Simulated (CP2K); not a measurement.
# Near-edge X-ray absorption of ammonia trimer by TDDFT

Wanted: line positions and strengths at the N K edge of ammonia trimer.

Method: linear-response TDDFT with core-valence separation, all-electron GAPW, in CP2K 2026.2.

Most raw output is cut from this account.

## 1. Set-up

Bond lengths: N1–H4 1.021 Å, N1–H5 1.037 Å, N1–H6 1.021 Å, N2–H7 1.021 Å, N2–H8 1.037 Å, N2–H9 1.021 Å, N3–H10 1.037 Å, N3–H11 1.021 Å, N3–H12 1.021 Å. Angles: H4–N1–H5 103.5°, H4–N1–H6 105.1°, H5–N1–H6 103.5°, H7–N2–H8 103.5°, H7–N2–H9 105.1°, H8–N2–H9 103.5°, H10–N3–H11 103.5°, H10–N3–H12 103.5°, H11–N3–H12 105.1°.

## 2. Relaxing the start structure

The start structure is a rough guess, built from the bonding pattern.

run.inp reads:

```
&GLOBAL
  PROJECT mol
  RUN_TYPE GEO_OPT
  PRINT_LEVEL LOW
  PREFERRED_DIAG_LIBRARY SCALAPACK
&END GLOBAL
&MOTION
  &GEO_OPT
    OPTIMIZER BFGS
    MAX_ITER 160
    MAX_FORCE 1.0E-3
    RMS_FORCE 6.0E-4
    MAX_DR 2.0E-2
    RMS_DR 1.0E-2
  &END GEO_OPT
&END MOTION
&FORCE_EVAL
  &DFT
    BASIS_SET_FILE_NAME BASIS_MOLOPT_UZH
    POTENTIAL_FILE_NAME POTENTIAL_UZH
    CHARGE 0
    &MGRID
      CUTOFF 320
      REL_CUTOFF 40
    &END MGRID
    &SCF
      EPS_SCF 1.0E-6
      MAX_SCF 60
    &END SCF
    &XC
      &XC_FUNCTIONAL PBE
      &END XC_FUNCTIONAL
    &END XC
  &END DFT
  &SUBSYS
    &CELL
      ABC 11 11 11
      PERIODIC XYZ
    &END CELL
    &TOPOLOGY
      &CENTER_COORDINATES
      &END CENTER_COORDINATES
    &END TOPOLOGY
    &COORD
      N     0.646000   -1.540000   -0.549000
      N     1.042600    1.413300    0.076800
      N    -1.688600    0.126700    0.472200
      H     0.807600   -2.332100    0.074000
      H    -0.256400   -1.152100   -0.217600
      H     0.409500   -1.955600   -1.450700
      H     1.780600    1.526100    0.772800
      H     1.110900    0.413400   -0.188000
      H     1.382400    1.902600   -0.751900
      H    -0.854500    0.738700    0.405600
      H    -2.389100    0.617800   -0.084500
      H    -1.991000    0.241200    1.440300
    &END COORD
    &KIND N
      BASIS_SET TZV2P-MOLOPT-PBE-GTH-q5
      POTENTIAL GTH-PBE-q5
    &END KIND
    &KIND H
      BASIS_SET TZV2P-MOLOPT-PBE-GTH-q1
      POTENTIAL GTH-PBE-q1
    &END KIND
  &END SUBSYS
&END FORCE_EVAL
```

Command:

```bash
$ OMP_NUM_THREADS=2 cp2k.psmp -i run.inp -o run.out
```

Elapsed: 2 min, on 2 threads of Arm Neoverse V1, shared host; peak memory 0.76 GiB; 3 min of CPU time.

The optimisation converged. Bond lengths (Å): N–H 1.022 to 1.033.

## 3. N K edge, PBEh(45%), aug-cc-pVDZ

These atoms are excited: N1 (bonded to 3 H, gives 1 H bond, takes 1), N2 (bonded to 3 H, gives 1 H bond, takes 1) and N3 (bonded to 3 H, gives 1 H bond, takes 1).

run.inp reads:

```
&GLOBAL
  PROJECT mol
  RUN_TYPE ENERGY
  PRINT_LEVEL LOW
  PREFERRED_DIAG_LIBRARY SCALAPACK
&END GLOBAL
&FORCE_EVAL
  &DFT
    BASIS_SET_FILE_NAME EMSL_BASIS_SETS
    POTENTIAL_FILE_NAME POTENTIAL
    AUTO_BASIS RI_XAS MEDIUM
    CHARGE 0
    &MGRID
      CUTOFF 300
      REL_CUTOFF 50
      NGRIDS 5
    &END MGRID
    &QS
      METHOD GAPW
    &END QS
    &POISSON
      PERIODIC NONE
      PSOLVER WAVELET
    &END POISSON
    &SCF
      SCF_GUESS ATOMIC
      EPS_SCF 1.0E-07
      MAX_SCF 60
    &END SCF
    &XC
      &XC_FUNCTIONAL
        &HYB_GGA_XC_PBEH
          _BETA 0.45
        &END HYB_GGA_XC_PBEH
      &END XC_FUNCTIONAL
      &HF
        FRACTION 0.45
        &MEMORY
          MAX_MEMORY 4800
        &END MEMORY
      &END HF
    &END XC
    &XAS_TDP
      &DONOR_STATES
        DEFINE_EXCITED BY_INDEX
        ATOM_LIST 1 2 3
        STATE_TYPES 1s 1s 1s
        N_SEARCH 3
        LOCALIZE
      &END DONOR_STATES
      TAMM_DANCOFF T
      N_EXCITED 24
      GRID N 150 200
      &KERNEL
        RI_REGION 3
        &XC_FUNCTIONAL
          &HYB_GGA_XC_PBEH
            _BETA 0.45
          &END HYB_GGA_XC_PBEH
        &END XC_FUNCTIONAL
        &EXACT_EXCHANGE
          FRACTION 0.45
        &END EXACT_EXCHANGE
      &END KERNEL
    &END XAS_TDP
    &LOCALIZE
    &END LOCALIZE
  &END DFT
  &SUBSYS
    &CELL
      ABC 13 13 13
      PERIODIC NONE
    &END CELL
    &TOPOLOGY
      &CENTER_COORDINATES
      &END CENTER_COORDINATES
    &END TOPOLOGY
    &COORD
      N     0.624968   -1.601706   -0.557329
      N     1.087285    1.436449    0.091132
      N    -1.712141    0.165648    0.464736
      H     0.889831   -2.383398    0.047517
      H    -0.300588   -1.273620   -0.240395
      H     0.495944   -2.002504   -1.489877
      H     1.773343    1.630470    0.824706
      H     1.230066    0.452878   -0.191990
      H     1.363322    2.013741   -0.706183
      H    -0.926764    0.835946    0.434875
      H    -2.464348    0.562795   -0.104113
      H    -2.060918    0.163300    1.426922
    &END COORD
    &KIND N
      BASIS_SET aug-cc-pVDZ
      POTENTIAL ALL
    &END KIND
    &KIND H
      BASIS_SET aug-cc-pVDZ
      POTENTIAL ALL
    &END KIND
  &END SUBSYS
&END FORCE_EVAL
```

Run time: 67 s. Hardware: 2 threads; peak memory 1.4 GiB; 1.7 min of CPU time.

150 basis functions. The leading line of an atom is its first one with 35 % of the strongest within 2.5 eV of its lowest line over the strength cut. The first lines with a strength over 0.0015, states within 0.01 eV together:

```csv
atom,energy (eV),states,"strength, one atom"
"N1 (bonded to 3 H, gives 1 H bond, takes 1)",397.01,1,0.0071
,398.11,1,0.0225
,398.38,1,0.0057
,398.63,1,0.0067
,399.35,1,0.0033
,399.46,1,0.0028
,399.70,1,0.0018
"N2 (bonded to 3 H, gives 1 H bond, takes 1)",397.05,1,0.0072
,398.15,1,0.0227
,398.44,1,0.0057
,398.69,1,0.0071
,399.41,1,0.0033
,399.51,1,0.0028
,399.75,1,0.0020
"N3 (bonded to 3 H, gives 1 H bond, takes 1)",397.02,1,0.0072
,398.12,1,0.0226
,398.40,1,0.0056
,398.64,1,0.0067
,399.37,1,0.0034
,399.48,1,0.0027
,399.73,1,0.0018
```

On this uncorrected scale the thresholds (GW2X ionisation energy less its shift, from the run below) lie at N1 399.5, N2 399.5 and N3 399.5 eV; lines above them are discretised continuum.

Broadened with Gaussians of full width 0.5 eV, alike atoms added (oscillator strength per eV; rows of zeros left out):

```csv
E (eV),sum,N1,N2,N3
396.50,0.002,0.001,0.000,0.001
396.75,0.017,0.006,0.005,0.006
397.00,0.040,0.013,0.013,0.013
397.25,0.023,0.007,0.009,0.008
397.50,0.005,0.002,0.002,0.002
397.75,0.026,0.010,0.007,0.009
398.00,0.111,0.039,0.034,0.038
398.25,0.139,0.046,0.047,0.046
398.50,0.087,0.027,0.031,0.028
398.75,0.045,0.013,0.017,0.015
399.00,0.016,0.005,0.006,0.005
399.25,0.026,0.009,0.008,0.009
399.50,0.037,0.012,0.013,0.012
399.75,0.022,0.006,0.008,0.007
400.00,0.007,0.002,0.003,0.002
400.25,0.019,0.007,0.006,0.006
400.50,0.106,0.035,0.036,0.035
400.75,0.204,0.067,0.070,0.067
401.00,0.157,0.053,0.051,0.053
401.25,0.072,0.024,0.024,0.024
401.50,0.068,0.024,0.021,0.023
401.75,0.081,0.026,0.027,0.027
402.00,0.049,0.015,0.017,0.016
402.25,0.032,0.011,0.010,0.011
402.50,0.033,0.012,0.010,0.011
402.75,0.025,0.009,0.008,0.008
403.00,0.028,0.010,0.009,0.009
403.25,0.021,0.006,0.008,0.007
403.50,0.007,0.002,0.003,0.002
```

## 4. GW2X correction, N K edge

Changed: GW2X switched on. The orbitals of the earlier run with this functional and basis are copied in, so most of the SCF is skipped.

Changes to run.inp since step 3:

```diff
@@ -25,3 +25,3 @@
     &SCF
-      SCF_GUESS ATOMIC
+      SCF_GUESS RESTART
       EPS_SCF 1.0E-07
@@ -64,2 +64,4 @@
       &END KERNEL
+      &GW2X
+      &END GW2X
     &END XAS_TDP
```

Wall time 30 s (2 threads); peak memory 1.5 GiB; 42 s of CPU time.

The closing ENERGY line (-168.616 Ha) differs from the SCF total energy (-169.531 Ha); it is printed after the GW2X step and isn't used here.

Against PBEh(45%) in aug-cc-pVDZ, the leading lines move by +5.90 eV (N1, to 404.01), +5.91 eV (N2, to 404.06) and +5.90 eV (N3, to 404.02).

```csv
atom,GW2X shift (eV),core ionisation energy (eV),leading line (eV),term value (eV)
N1,5.90,405.36,404.01,1.35
N2,5.91,405.43,404.06,1.37
N3,5.90,405.38,404.02,1.36
```

## 5. Another functional, N K edge

Changed: functional from PBEh(45%) to PBE0.

Changes to run.inp since step 3:

```diff
@@ -32,3 +32,2 @@
         &HYB_GGA_XC_PBEH
-          _BETA 0.45
         &END HYB_GGA_XC_PBEH
@@ -36,3 +35,3 @@
       &HF
-        FRACTION 0.45
+        FRACTION 0.25
         &MEMORY
@@ -57,3 +56,2 @@
           &HYB_GGA_XC_PBEH
-            _BETA 0.45
           &END HYB_GGA_XC_PBEH
@@ -61,3 +59,3 @@
         &EXACT_EXCHANGE
-          FRACTION 0.45
+          FRACTION 0.25
         &END EXACT_EXCHANGE
```

Wall time 63 s (2 threads); peak memory 1.4 GiB; 96 s of CPU time.

Against PBEh(45%) in aug-cc-pVDZ, the leading lines move by -7.89 eV (N1, to 390.22), -7.87 eV (N2, to 390.28) and -7.88 eV (N3, to 390.24); the strength of N1's goes from 0.0225 to 0.0040, so the two may not be the same state.

## 6. Another basis, N K edge

Changed: basis from aug-cc-pVDZ to 6-311G**.

Changes to run.inp since step 3:

```diff
@@ -92,3 +92,3 @@
     &KIND N
-      BASIS_SET aug-cc-pVDZ
+      BASIS_SET 6-311G**
       POTENTIAL ALL
@@ -96,3 +96,3 @@
     &KIND H
-      BASIS_SET aug-cc-pVDZ
+      BASIS_SET 6-311G**
       POTENTIAL ALL
```

Elapsed: 45 s, on 2 threads; peak memory 1.2 GiB.

Against PBEh(45%) in aug-cc-pVDZ, the leading lines move by +0.07 eV (N1, to 398.18), +0.07 eV (N2, to 398.22) and +0.07 eV (N3, to 398.19); the strength of N1's goes from 0.0225 to 0.0432. The next line of N1 over the strength cut lies 0.94 eV higher, against 0.27.

```csv
atom,energy (eV),states,"strength, one atom"
"N1 (bonded to 3 H, gives 1 H bond, takes 1)",397.06,1,0.0113
,398.18,1,0.0432
,399.12,1,0.0151
,399.74,1,0.0127
"N2 (bonded to 3 H, gives 1 H bond, takes 1)",397.10,1,0.0114
,398.22,1,0.0432
,399.17,1,0.0171
,399.79,1,0.0133
"N3 (bonded to 3 H, gives 1 H bond, takes 1)",397.07,1,0.0115
,398.19,1,0.0432
,399.14,1,0.0157
,399.77,1,0.0124
```

## 7. The N K edge level by level

```csv
level,exact exchange (%),N1 (eV),N2 (eV),N3 (eV)
PBE0,25,390.22*,390.28*,390.24*
PBEh(45%),45,398.11*,398.15*,398.12*
PBEh(45%) + GW2X,45,404.01*,404.06*,404.02*
```

Leading lines; a star marks one with a weaker line over the strength cut below it.

## 8. Outcome

- N 1s ionisation energy, PBEh(45%) + GW2X: N1 405.36, N2 405.43 and N3 405.38 eV
- N K edge, leading lines, PBEh(45%) + GW2X: N1 404.01 eV, N2 404.06 eV and N3 404.02 eV

In words: At PBEh(45%) + GW2X the leading lines run from N1 (bonded to 3 H, gives 1 H bond, takes 1) to N2 (bonded to 3 H, gives 1 H bond, takes 1) over 0.05 eV. Lines are vertical, at one geometry, with no vibrational structure. GW2X ionisation energies and lines can be off by 1 to 2 eV either way, and a good line position may hide errors that cancel. These values hold no scalar relativity, about 0.2 eV for N 1s. Rydberg lines, and the discretised continuum above threshold, depend on the basis and the box. This is one low-energy arrangement of the cluster, relaxed without a dispersion correction; others exist.

[Logs are printed without paths, hosts, clocks, repeated set-up lines and the standing remarks that a program may print on its own settings, such as how far it seeks lower states.]

[Hosts, paths, dates, database ids (printed as entryN), source tags and the programs' standing remarks are cut or masked in the printed files.]
